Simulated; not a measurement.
Computed results, one entry a study.

```
AsAu3 (model cell, started as anti-ReO3 type): phonons and vibrational spectra
1.0
     4.85408    0.00000    0.00000
     0.00000    4.85408    0.00000
     0.00000    0.00000    4.85408
As Au
1 3
Direct
  0.00000 0.00000 0.00000
  0.50000 0.00000 0.00000
  0.00000 0.50000 0.00000
  0.00000 0.00000 0.50000
# method: DFT PBEsol, scalar-relativistic, plane waves, PAW
# program: unnamed code
# settings of one run: cutoff 420 eV, 6×6×6 k-mesh, 2×2×2 q-mesh, fixed occupations
# cost: 5 runs, 4.9 min in all on 4 threads of Arm Neoverse V1, shared host (the runs of this entry)
# notes: The structure was built from a prototype and need not be the compound’s stable phase. The program’s warnings: vibrations at or below zero. Spin-orbit coupling is left out, which can matter for the heavy elements here. The starting cell was built on a prototype and not taken from a measurement, so the phase need not exist. With the macroscopic field of the longitudinal modes the top of the zone-centre spectrum lies at 240 cm⁻¹, against 234 cm⁻¹ without it. With the field response the log warns that the k mesh is coarse for the force constants too, so the frequencies may not be converged. [rest of the remark cut]
# space group after relaxation (within 0.01 Å): Pm-3m
# volume per atom: 28.6 Å³
# gap on the k-mesh: 0.326 eV
# highest optical mode at the zone centre (no LO-TO term): 234 cm⁻¹
# top of the zone-centre spectrum with the field: 240 cm⁻¹
# lowest optical zone-centre mode: -98.3 cm⁻¹
# mean high-frequency dielectric constant: 17.5
# largest Born charge (third of the trace): -2.96 e
# lowest mode on the q mesh (acoustic modes at Γ apart): -98.3 cm⁻¹
# highest frequency on the path or at a solved wavevector: 241 cm⁻¹
# imaginary modes on the 2×2×2 q mesh: yes
```

[Logs are printed without paths, hosts, clocks, repeated set-up lines and the standing remarks that a program may print on its own settings, such as how far it seeks lower states.]

[Hosts, paths, dates, database ids (printed as entryN), source tags and the programs' standing remarks are cut or masked in the printed files.]
